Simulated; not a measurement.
# LiF (001) on BaMoO3(001): work function and capacitance

Aim: how a film of LiF (001) changes the work function of BaMoO3(001), and how thick it looks to a field.

Method: plane-wave DFT, PBE, built-in PAW.

## (1) Set-up

The cell holds 15 atoms: 3 Ba, 9 O and 3 Mo. Cell: a = 4.030 Å, b = 4.030 Å, c = 28.120 Å, α = 90.0°, β = 90.0°, γ = 90.0°. Vacuum lies along c.

Structure file:

```cif
data_structure
_symmetry_space_group_name_H-M 'P 1'
_symmetry_Int_Tables_number 1
_cell_length_a 4.0300
_cell_length_b 4.0300
_cell_length_c 28.1200
_cell_angle_alpha 90.000
_cell_angle_beta 90.000
_cell_angle_gamma 90.000
_cell_volume 456.69
loop_
_atom_site_label
_atom_site_type_symbol
_atom_site_fract_x
_atom_site_fract_y
_atom_site_fract_z
_atom_site_occupancy
Ba1 Ba 0.00000 0.00000 0.32006 1
O2 O 0.50000 0.50000 0.32006 1
Mo3 Mo 0.50000 0.50000 0.39203 1
O4 O 0.00000 0.50000 0.39203 1
O5 O 0.50000 0.00000 0.39203 1
Ba6 Ba 0.00000 0.00000 0.46401 1
O7 O 0.50000 0.50000 0.46401 1
Mo8 Mo 0.50000 0.50000 0.53599 1
O9 O 0.00000 0.50000 0.53599 1
O10 O 0.50000 0.00000 0.53599 1
Ba11 Ba 0.00000 0.00000 0.60797 1
O12 O 0.50000 0.50000 0.60797 1
Mo13 Mo 0.50000 0.50000 0.67994 1
O14 O 0.00000 0.50000 0.67994 1
O15 O 0.50000 0.00000 0.67994 1
```

## (2) The bare metal

The metal alone, strained to the film's lattice, gives the work function from which the change is counted. The dipole correction removes the false field that a one-sided slab makes across the periodic vacuum, so each face gets a flat vacuum level of its own.

input.yaml reads:

```yaml
crystal:
  lattice:
    - [4.0300000026, 0.0, 0.0]
    - [0.0, 4.0300000026, 0.0]
    - [0.0, 0.0, 28.1200446525]
  atoms:
    - { symbol: Ba, position: [0.0, 0.0, 0.3200563908] }
    - { symbol: O, position: [0.5, 0.5, 0.3200563908] }
    - { symbol: Mo, position: [0.5, 0.5, 0.3920338345] }
    - { symbol: O, position: [0.0, 0.5, 0.3920338345] }
    - { symbol: O, position: [0.5, 0.0, 0.3920338345] }
    - { symbol: Ba, position: [0.0, 0.0, 0.4640112782] }
    - { symbol: O, position: [0.5, 0.5, 0.4640112782] }
    - { symbol: Mo, position: [0.5, 0.5, 0.5359887218] }
    - { symbol: O, position: [0.0, 0.5, 0.5359887218] }
    - { symbol: O, position: [0.5, 0.0, 0.5359887218] }
    - { symbol: Ba, position: [0.0, 0.0, 0.6079661655] }
    - { symbol: O, position: [0.5, 0.5, 0.6079661655] }
    - { symbol: Mo, position: [0.5, 0.5, 0.6799436092] }
    - { symbol: O, position: [0.0, 0.5, 0.6799436092] }
    - { symbol: O, position: [0.5, 0.0, 0.6799436092] }
kpoints:
  mp_grid: { grid: [8, 8, 1] }
hamiltonian:
  xc: pbe
scf:
  occupations: { method: fermi_dirac, width: 0.1 }
  convergence: { dr2_threshold: 1.0e-09 }
efield:
  axis: 3
  dipole_correction: true
  ramp_position: 0.97
  ramp_width: 0.06
relax:
  f_tol: 0.01
  max_steps: 90
  constraints: [{ sites: [0, 1, 2, 3, 4, 5, 6] }]
output:
  write_potential: true
  write_density: true
  volumetric_format: npy
```

Command:

```
$ dft run input.yaml --threads 4 --pin off --max-ram 12288MiB --backend cpu --events-out ev --progress --plain --runs-dir out
```

Numbers of over 12 decimals in the logs are rounded to 6 here.

What it wrote:

```text
Engine: dft, aarch64-unknown-linux-gnu
Pseudopotentials: kind: paw
Pseudopotential: Ba, paw, valence charge 10, recommended cutoff 420 eV (normal), Ba.paw
Pseudopotential: O, paw, valence charge 6, recommended cutoff 420 eV (normal), O.paw
Pseudopotential: Mo, paw, valence charge 14, recommended cutoff 420 eV (normal), Mo.paw
Functional definition: PBE
  parameter kappa = 0.804
  parameter beta = 0.066725
  exchange = pbe_x(kappa = kappa, mu = beta*pi^2/3)
  correlation = pbe_c(beta = beta)
Crystal: 15 atoms, lattice volume = 456.695 Å³
Basis set: ecut = 420 eV, 8981 PW (Γ), exchange–correlation on 54×54×384 points (8 copies of the dense FFT grid, shifted against one another)
Bands: 78, of which v1, the nominal top of the filled ones, is band 63 counted from 1 (62 counted from 0)
Symmetry: 8 space group operations
Space group: P4mm (ITA 99), of the structure as read, at distance tolerance 7.7e-5 Å
k-points: 15 of 64
Non-local potential: Ba, projectors of the file, l = 0: 3, l = 1: 2, l = 2: 2, l = 3: 2
Non-local potential: O, projectors of the file, l = 0: 2, l = 1: 2, l = 2: 1
Non-local potential: Mo, projectors of the file, l = 0: 3, l = 1: 2, l = 2: 2, l = 3: 1
PAW form: soft (Blöchl's): semilocal exchange-correlation on the pseudo side does not see the compensation charge
PAW one-centre angular grid: Ba, 194 points (default); XC on 64 Gauss nodes
PAW one-centre angular grid: O, 110 points (default); XC on 64 Gauss nodes
PAW one-centre angular grid: Mo, 590 points (default); XC on 64 Gauss nodes
Initial density: superposition of atomic densities (neutral atoms: chi_scale 0, normalization atom), corrected by the library's trained network
Initial wavefunctions: pseudopotential atomic-orbital guess
Functional: x = pbe(κ = 0.804, μ = 0.219515), c = pbe(β = 0.066725)
SCF iter   1: F=—  HF=-37835.023560 eV  |F-HF|=—  |Δ(HF+E_count)|=         —  Δρ=4.97e-3  dr2=3.87e-1  ethr=1.77e-3  p=-0.145 e·Å  D=-5.75e-2 V/Å  ΔV_dip=1.62 eV  dr2_dipole=2.63e-2  V_vac-E_F(+/−)=3.05/1.43 eV  ⟨swp⟩=12.8  Hψ=6397  notcnv=0  defer=1
efield: sawtooth ramp at fractional position 0.9700 (set: `efield.ramp_position`, or a place that a band, a saddle search or an elastic batch's reference lends), width 0.0600; the density the first Hamiltonian is built on has a dipole p = -0.145 e·Å; the dipole correction subtracts the counter field D = -5.75e-2 V/Å, which shifts the + side's vacuum level by +1.62 eV against the − side's; the planar-averaged density in the ramp window peaks in size at 2.3e-5 e/Å³
preconditioner: auto → LDOS  [metal: Δε(μ)=0.130 eV  Ē_g=10.939 eV  σ=0.100 eV  W_gap=0.29  n_scr=70 (ndim 8)  ℏωp=17.0 eV  f_vac=0.529  D(μ)=5.11/eV (n_scr^D=12)  β→1.0]
SCF iter   2: F=—  HF=-37835.019865 eV  |F-HF|=—  |Δ(HF+E_count)|=   3.69e-3  Δρ=3.54e-3  dr2=1.28e-1  ethr=3.07e-4  p=-0.144 e·Å  D=-5.71e-2 V/Å  ΔV_dip=1.61 eV  dr2_dipole=3.55e-3  V_vac-E_F(+/−)=3.17/1.57 eV  ⟨swp⟩=2.1  Hψ=1913  notcnv=0  defer=11
SCF iter   3: F=—  HF=-37835.010936 eV  |F-HF|=—  |Δ(HF+E_count)|=   8.93e-3  Δρ=5.53e-4  dr2=4.05e-3  ethr=1.01e-4  p=-0.133 e·Å  D=-5.26e-2 V/Å  ΔV_dip=1.48 eV  dr2_dipole=6.31e-4  V_vac-E_F(+/−)=3.07/1.60 eV  ⟨swp⟩=2.3  Hψ=1689  notcnv=0  defer=11
SCF iter   4: F=—  HF=-37835.011180 eV  |F-HF|=—  |Δ(HF+E_count)|=   2.44e-4  Δρ=2.07e-4  dr2=8.24e-4  ethr=3.22e-6  p=-0.130 e·Å  D=-5.14e-2 V/Å  ΔV_dip=1.45 eV  dr2_dipole=1.79e-4  V_vac-E_F(+/−)=3.07/1.62 eV  ⟨swp⟩=2.1  Hψ=1795  notcnv=0  defer=11
SCF iter   5: F=—  HF=-37835.011173 eV  |F-HF|=—  |Δ(HF+E_count)|=   7.42e-6  Δρ=6.17e-5  dr2=2.66e-4  ethr=6.54e-7  p=-0.128 e·Å  D=-5.07e-2 V/Å  ΔV_dip=1.42 eV  dr2_dipole=2.52e-4  V_vac-E_F(+/−)=3.07/1.64 eV  ⟨swp⟩=2.1  Hψ=1613  notcnv=0  defer=11
SCF iter   6: F=—  HF=-37835.011184 eV  |F-HF|=—  |Δ(HF+E_count)|=   1.14e-5  Δρ=5.43e-5  dr2=9.79e-5  ethr=2.11e-7  p=-0.125 e·Å  D=-4.97e-2 V/Å  ΔV_dip=1.40 eV  dr2_dipole=9.77e-5  V_vac-E_F(+/−)=3.07/1.67 eV  ⟨swp⟩=2.2  Hψ=1639  notcnv=0  defer=11
SCF iter   7: F=—  HF=-37835.013082 eV  |F-HF|=—  |Δ(HF+E_count)|=   1.90e-3  Δρ=5.26e-5  dr2=1.73e-5  ethr=7.77e-8  p=-0.123 e·Å  D=-4.88e-2 V/Å  ΔV_dip=1.37 eV  dr2_dipole=2.16e-6  V_vac-E_F(+/−)=3.07/1.70 eV  ⟨swp⟩=2.9  Hψ=2288  notcnv=0  defer=11
SCF iter   8: F=—  HF=-37835.013071 eV  |F-HF|=—  |Δ(HF+E_count)|=   1.11e-5  Δρ=1.20e-5  dr2=1.05e-6  ethr=1.37e-8  p=-0.123 e·Å  D=-4.86e-2 V/Å  ΔV_dip=1.37 eV  dr2_dipole=1.06e-10  V_vac-E_F(+/−)=3.07/1.70 eV  ⟨swp⟩=2.2  Hψ=1966  notcnv=0  defer=11
SCF iter   9: F=—  HF=-37835.013700 eV  |F-HF|=—  |Δ(HF+E_count)|=   6.29e-4  Δρ=7.15e-6  dr2=7.08e-7  ethr=8.30e-10  p=-0.122 e·Å  D=-4.85e-2 V/Å  ΔV_dip=1.36 eV  dr2_dipole=2.12e-7  V_vac-E_F(+/−)=3.07/1.71 eV  ⟨swp⟩=2.6  Hψ=2120  notcnv=0  defer=9
SCF iter  10: F=—  HF=-37835.013701 eV  |F-HF|=—  |Δ(HF+E_count)|=   3.49e-7  Δρ=2.33e-6  dr2=1.57e-7  ethr=5.62e-10  p=-0.122 e·Å  D=-4.85e-2 V/Å  ΔV_dip=1.36 eV  dr2_dipole=9.71e-9  V_vac-E_F(+/−)=3.07/1.71 eV  ⟨swp⟩=2.5  Hψ=1650  notcnv=0  defer=9
SCF iter  11: F=—  HF=-37835.013701 eV  |F-HF|=—  |Δ(HF+E_count)|=   2.01e-7  Δρ=2.18e-6  dr2=3.89e-8  ethr=1.24e-10  p=-0.122 e·Å  D=-4.84e-2 V/Å  ΔV_dip=1.36 eV  dr2_dipole=3.24e-10  V_vac-E_F(+/−)=3.07/1.71 eV  ⟨swp⟩=3.0  Hψ=2012  notcnv=0  defer=8
SCF iter  12: F=-37835.013701 eV  HF=-37835.013701 eV  |F-HF|=5.89e-10  |Δ(HF+E_count)|=   8.52e-9  Δρ=3.07e-7  dr2=6.59e-10  ethr=1.00e-12  p=-0.122 e·Å  D=-4.84e-2 V/Å  ΔV_dip=1.36 eV  dr2_dipole=8.59e-11  V_vac-E_F(+/−)=3.07/1.71 eV  ⟨swp⟩=7.5  Hψ=8905  notcnv=0
WARN: efield: at this solve's end the planar-averaged density reaches 2.81e-5 e/Å³ inside the ramp window [0.9344, 0.0656] (bound 1e-5 e/Å³); the window's nearer edge stands 7.16 Å from this solve's nearest atom along the axis. Its work functions, free energy, forces, stress, dipole, levels and responses can be off, and this figure does not tell by how much. A short vacuum, a low `basis.ecutwfc` or `basis.ecutrho_ratio` and negative occupations (`scf.occupations.method`) can put density there. See the manual's quickstart, § The vacuum guard
SCF 1 converged in 12 iterations: F = -37835.013701 eV  dr2 = 6.59e-10
  greatest PAW one-centre occupation: 0.998 electrons in one spin orbital (limit 2), on the Mo atom at site 2 (counted from 0), in its partial waves of l = 0
relax step   1: F+E_penalty+E_count = -37835.01370081 eV  Δ(F+E_penalty+E_count) = +0.000e0 eV  max|allowed force component| = 2.232e0 eV/Å  Δτ_max = 0.0000 Å  (12 SCF iters, accepted)
Initial density: handed on by an earlier stage of this run
[...]
efield: sawtooth ramp at fractional position 0.9700 (set: `efield.ramp_position`, or a place that a band, a saddle search or an elastic batch's reference lends), width 0.0600; the density the first Hamiltonian is built on has a dipole p = -0.145 e·Å; the dipole correction subtracts the counter field D = -5.73e-2 V/Å, which shifts the + side's vacuum level by +1.61 eV against the − side's; the planar-averaged density in the ramp window peaks in size at 2.8e-5 e/Å³
preconditioner: auto → LDOS  [metal: Δε(μ)=0.071 eV  Ē_g=11.048 eV  σ=0.100 eV  W_gap=0.18  n_scr=70 (ndim 8)  ℏωp=17.0 eV  f_vac=0.531  D(μ)=4.90/eV (n_scr^D=12)  β→1.0]
SCF iter   2: F=—  HF=-37835.136261 eV  |F-HF|=—  |Δ(HF+E_count)|=   1.52e-5  Δρ=1.11e-4  dr2=2.16e-4  ethr=1.13e-7  p=-0.145 e·Å  D=-5.76e-2 V/Å  ΔV_dip=1.62 eV  dr2_dipole=7.95e-5  V_vac-E_F(+/−)=3.32/1.70 eV  ⟨swp⟩=2.0  Hψ=2087  notcnv=0  defer=12
SCF iter   3: F=—  HF=-37835.136242 eV  |F-HF|=—  |Δ(HF+E_count)|=   1.88e-5  Δρ=1.77e-5  dr2=1.04e-6  ethr=1.13e-7  p=-0.145 e·Å  D=-5.75e-2 V/Å  ΔV_dip=1.62 eV  dr2_dipole=1.09e-10  V_vac-E_F(+/−)=3.31/1.70 eV  ⟨swp⟩=2.0  Hψ=1522  notcnv=0  defer=12
SCF iter   4: F=—  HF=-37835.138646 eV  |F-HF|=—  |Δ(HF+E_count)|=   2.40e-3  Δρ=2.12e-5  dr2=2.81e-6  ethr=8.28e-10  p=-0.145 e·Å  D=-5.75e-2 V/Å  ΔV_dip=1.62 eV  dr2_dipole=6.15e-7  V_vac-E_F(+/−)=3.31/1.70 eV  ⟨swp⟩=3.0  Hψ=2928  notcnv=0  defer=12
SCF iter   5: F=—  HF=-37835.138646 eV  |F-HF|=—  |Δ(HF+E_count)|=   4.22e-8  Δρ=6.32e-6  dr2=1.69e-7  ethr=8.28e-10  p=-0.145 e·Å  D=-5.75e-2 V/Å  ΔV_dip=1.62 eV  dr2_dipole=4.91e-8  V_vac-E_F(+/−)=3.31/1.70 eV  ⟨swp⟩=2.0  Hψ=1825  notcnv=0  defer=12
SCF iter   6: F=—  HF=-37835.138646 eV  |F-HF|=—  |Δ(HF+E_count)|=   4.96e-8  Δρ=3.00e-6  dr2=3.98e-8  ethr=1.34e-10  p=-0.145 e·Å  D=-5.75e-2 V/Å  ΔV_dip=1.62 eV  dr2_dipole=2.83e-9  V_vac-E_F(+/−)=3.31/1.70 eV  ⟨swp⟩=2.1  Hψ=2074  notcnv=0  defer=12
SCF iter   7: F=—  HF=-37835.138646 eV  |F-HF|=—  |Δ(HF+E_count)|=   9.92e-9  Δρ=7.82e-7  dr2=2.27e-9  ethr=3.16e-11  p=-0.145 e·Å  D=-5.75e-2 V/Å  ΔV_dip=1.62 eV  dr2_dipole=3.98e-10  V_vac-E_F(+/−)=3.31/1.70 eV  ⟨swp⟩=2.0  Hψ=2094  notcnv=0  defer=12
SCF iter   8: F=-37835.138646 eV  HF=-37835.138646 eV  |F-HF|=9.60e-10  |Δ(HF+E_count)|=  4.00e-10  Δρ=1.25e-7  dr2=6.95e-10  ethr=1.00e-12  p=-0.145 e·Å  D=-5.75e-2 V/Å  ΔV_dip=1.62 eV  dr2_dipole=7.06e-10  V_vac-E_F(+/−)=3.31/1.70 eV  ⟨swp⟩=8.2  Hψ=7827  notcnv=0
WARN: efield: at this solve's end the planar-averaged density reaches 2.83e-5 e/Å³ inside the ramp window [0.9344, 0.0656] (bound 1e-5 e/Å³); the window's nearer edge stands 7.14 Å from this solve's nearest atom along the axis. Its work functions, free energy, forces, stress, dipole, levels and responses can be off, and this figure does not tell by how much. A short vacuum, a low `basis.ecutwfc` or `basis.ecutrho_ratio` and negative occupations (`scf.occupations.method`) can put density there. See the manual's quickstart, § The vacuum guard
SCF 5 converged in 8 iterations: F = -37835.138646 eV  dr2 = 6.95e-10
relax step   5: F+E_penalty+E_count = -37835.13864578 eV  Δ(F+E_penalty+E_count) = -1.069e-4 eV  max|allowed force component| = 5.454e-3 eV/Å  Δτ_max = 0.0022 Å  (8 SCF iters, accepted)
NSCF: frozen V_eff on 15 k-points
the band table was solved once a step of the walk had ended and its energy, with any forces and stress, was formed, with the checks that follow a solve (6023 applications of the Hamiltonian). They found nothing against the state; the energy, forces and stress were not computed again (output.eigenvalues in the input reference)
WARN: The output density's exchange-correlation potential varies sharply where the density is thin. Do not read a vacuum level from v_tot or v_xc, or from such a field of the output density. On a cell that repeats whose density bears no net charge and no dipole along the vacuum's axis use v_es (v_loc + v_h of the components); under efield.dipole_correction with no amplitude use v_es + v_field, which holds any externa [...]
SCF converged after 8 iterations
Free energy (F): -37835.138646 eV
Harris-Foulkes:  -37835.138646 eV  (|F-HF|=9.60e-10)
Internal energy: -37834.960603 eV  (E = F + TS)
E sigma→0 (E₀):  -37835.049624 eV
Entropy (-TS):   -0.178043 eV (-11.870 meV/atom)
Fermi energy:    4.813353 eV
Dipole field:    D = -0.057495 V/Å  (p = -0.145110 e·Å, saw-weighted, corrected)
Work function:   Φ+ = 3.3141 eV   Φ− = 1.6971 eV
Levels:          The Fermi level and band energies are counted from a zero that moves with the ramp; work functions are not
Vacuum region:   at the solve's end the planar-averaged density reaches 2.83e-5 e/Å³ inside the ramp window [0.9344, 0.0656] (bound 1e-5 e/Å³)
--- Per-component energies (eV) ---
  E_band       = -1472.026669
  E_kinetic    = 3402.976189
  E_local      = -143217.003566  (includes V_loc(G=0)·N_el)
  E_nonlocal   = 1028.201816
  E_hartree    = 70055.678185
  E_xc         = -1720.743652
  E_vxc        = -1944.013405  (∫ρ·V_xc dr)
  E_paw        = -26700.403990  (= ΣΔE_a)
  E_vpaw       = -855.303308  (= ΣTr[D̂ρ^β])
  E_aug_tail   = 0.022084  (compensation charges beyond the density's cutoff)
  E_efield     = 0.004172  (sawtooth field / dipole correction)
  E_vefield    = 1.727538  (∫n·V_field dr)
  E_ewald      = 59316.308159
  E_smearing   = -0.178043  (= −TS)
  E_closure    = -0.000000  (closes the sum)
  Σ components = -37835.138646   (vs F -37835.138646, Δ=0.00e0)
--- Forces (eV/Å), atoms counted from 1 ---
  atom   1  Ba     0.00000000     0.00000000     0.28945107
  atom   2  O     -0.00000000     0.00000000    -0.14687759
  atom   3  Mo     0.00000000     0.00000000    -0.28872765
  atom   4  O      0.00000000     0.00000000    -0.19712008
  atom   5  O      0.00000000     0.00000000    -0.19712008
  atom   6  Ba     0.00000000     0.00000000     0.13412007
  atom   7  O     -0.00000000     0.00000000     0.40258268
  atom   8  Mo     0.00000000     0.00000000    -0.00545429
  atom   9  O     -0.00000000     0.00000000     0.00526494
  atom  10  O     -0.00000000     0.00000000     0.00526494
  atom  11  Ba     0.00000000     0.00000000     0.00313151
  atom  12  O      0.00000000     0.00000000    -0.00098797
  atom  13  Mo     0.00000000     0.00000000     0.00295980
  atom  14  O      0.00000000     0.00000000    -0.00320519
  atom  15  O      0.00000000     0.00000000    -0.00320519
  max |Σ_I F_I| component: 7.70e-5 eV/Å
--- Band table (eV; the first three rows and the last of 15) ---
  k-point 0: bands = [... 59 lower, 1.5028, 2.9807, 3.0760, 3.3393, 3.3393, 3.4085, 4.3201, 4.3201, ... 11 higher]
  k-point 1: bands = [... 59 lower, 1.4293, 3.3290, 3.4405, 3.5125, 3.6505, 3.8695, 4.3322, 4.4216, ... 11 higher]
  k-point 2: bands = [... 59 lower, 1.4871, 3.3770, 4.2951, 4.3120, 4.4082, 4.4448, 4.7416, 4.8533, ... 11 higher]
  k-point 14: bands = [... 59 lower, 2.2519, 5.6241, 5.6241, 5.9973, 5.9973, 6.1718, 6.2493, 6.3368, ... 11 higher]
--- Relaxed structure (5 steps of the walk, 5 accepted, 0 SCFs on fresh bases) ---
  F+E_penalty+E_count = -37835.13864578 eV   max|allowed force component| = 5.454e-3 eV/Å
  atoms:
    - { symbol: Ba, position: [0.0, 0.0, 0.320056] }
    - { symbol: O, position: [0.5, 0.5, 0.320056] }
    - { symbol: Mo, position: [0.5, 0.5, 0.392034] }
    - { symbol: O, position: [0.0, 0.5, 0.392034] }
    - { symbol: O, position: [0.5, 0.0, 0.392034] }
    - { symbol: Ba, position: [0.0, 0.0, 0.464011] }
    - { symbol: O, position: [0.5, 0.5, 0.464011] }
    - { symbol: Mo, position: [0.5, 0.5, 0.535168] }
    - { symbol: O, position: [0, 0.5, 0.535719] }
    - { symbol: O, position: [0.5, 0.0, 0.535719] }
    - { symbol: Ba, position: [0, 0.0, 0.610937] }
    - { symbol: O, position: [0.5, 0.5, 0.607660] }
    - { symbol: Mo, position: [0.5, 0.5, 0.677307] }
    - { symbol: O, position: [0, 0.5, 0.680565] }
    - { symbol: O, position: [0.5, 0.0, 0.680565] }
```

It took 1.7 min on 4 threads of Arm Neoverse V1, shared host; peak memory 1.2 GiB; 6.3 min of CPU time.

This run has no spin polarisation, although Mo can carry a moment.

Step by step:

```tsv
step	energy less that of the first step (eV)	largest force component (eV/Å)
1	0.0000	2.2318
2	-0.0644	0.7532
3	-0.1241	0.1356
4	-0.1248	0.0659
5	-0.1249	0.0055
```

The run keeps the 8 symmetry operations that it works with, so distortions that break them were not tested.

The atoms that moved most (Å):

```tsv
atom	dx	dy	dz	length
Ba11	0.000	0.000	0.084	0.084
Mo13	0.000	0.000	-0.074	0.074
Mo8	0.000	0.000	-0.023	0.023
O14	0.000	0.000	0.017	0.017
O15	0.000	0.000	0.017	0.017
O12	0.000	0.000	-0.009	0.009
O10	0.000	0.000	-0.008	0.008
O9	0.000	0.000	-0.008	0.008
```

The relaxed structure:

```cif
data_structure
_symmetry_space_group_name_H-M 'P 1'
_symmetry_Int_Tables_number 1
_cell_length_a 4.0300
_cell_length_b 4.0300
_cell_length_c 28.1200
_cell_angle_alpha 90.000
_cell_angle_beta 90.000
_cell_angle_gamma 90.000
_cell_volume 456.69
loop_
_atom_site_label
_atom_site_type_symbol
_atom_site_fract_x
_atom_site_fract_y
_atom_site_fract_z
_atom_site_occupancy
Ba1 Ba 0.00000 0.00000 0.32006 1
O2 O 0.50000 0.50000 0.32006 1
Mo3 Mo 0.50000 0.50000 0.39203 1
O4 O 0.00000 0.50000 0.39203 1
O5 O 0.50000 0.00000 0.39203 1
Ba6 Ba 0.00000 0.00000 0.46401 1
O7 O 0.50000 0.50000 0.46401 1
Mo8 Mo 0.50000 0.50000 0.53517 1
O9 O 0.00000 0.50000 0.53572 1
O10 O 0.50000 0.00000 0.53572 1
Ba11 Ba 0.00000 0.00000 0.61094 1
O12 O 0.50000 0.50000 0.60766 1
Mo13 Mo 0.50000 0.50000 0.67731 1
O14 O 0.00000 0.50000 0.68057 1
O15 O 0.50000 0.00000 0.68057 1
```

Numbers from this step:

```
energy at zero smearing        : -37835.0496 eV
work function, upper face      : 3.314 eV
work function, lower face      : 1.697 eV
dipole along the normal        : -0.1451 e·Å
step between the vacuum levels : 1.617 eV
```

Running mean over 4.048 and then 2.015 Å of the planar mean; the ramp of the sawtooth is left out. The electron's electrostatic potential energy less the Fermi level by z:

z (Å), electron's electrostatic potential energy less the Fermi level (eV) and a bar from the least value:
```
        4       1.60 ##########################
        5       1.43 #########################
        6       0.72 ########################
        7      -1.26 ###################
        8      -3.58 #############
        9      -6.19 ######
       10      -8.27 #
       11      -8.72 
       12      -8.74 
       13      -8.72 
       14      -8.60 
       15      -8.48 #
       16      -8.54 
       17      -8.55 
       18      -7.95 ##
       19      -5.89 #######
       20      -3.09 ##############
       21       0.04 ######################
       22       2.57 ############################
       23       3.28 ##############################
       24       3.31 ##############################
       25       3.31 ##############################
```

The relaxation took 5 steps and lowered the energy by 0.12 eV; the largest force on the free atoms ends at 0.0055 eV/Å.

The work function of the upper face is 3.31 eV.

(Continued in part 2 of 5.)

[Logs are printed without paths, hosts, clocks, repeated set-up lines and the standing remarks that a program may print on its own settings, such as how far it seeks lower states.]

[Hosts, paths, dates, database ids (printed as entryN), source tags and the programs' standing remarks are cut or masked in the printed files.]

[Maps of the electrostatic potential energy from the program leave out the sawtooth potential of an applied field or a dipole correction, so their vacuum need not be flat; planar profiles and work functions include it.]
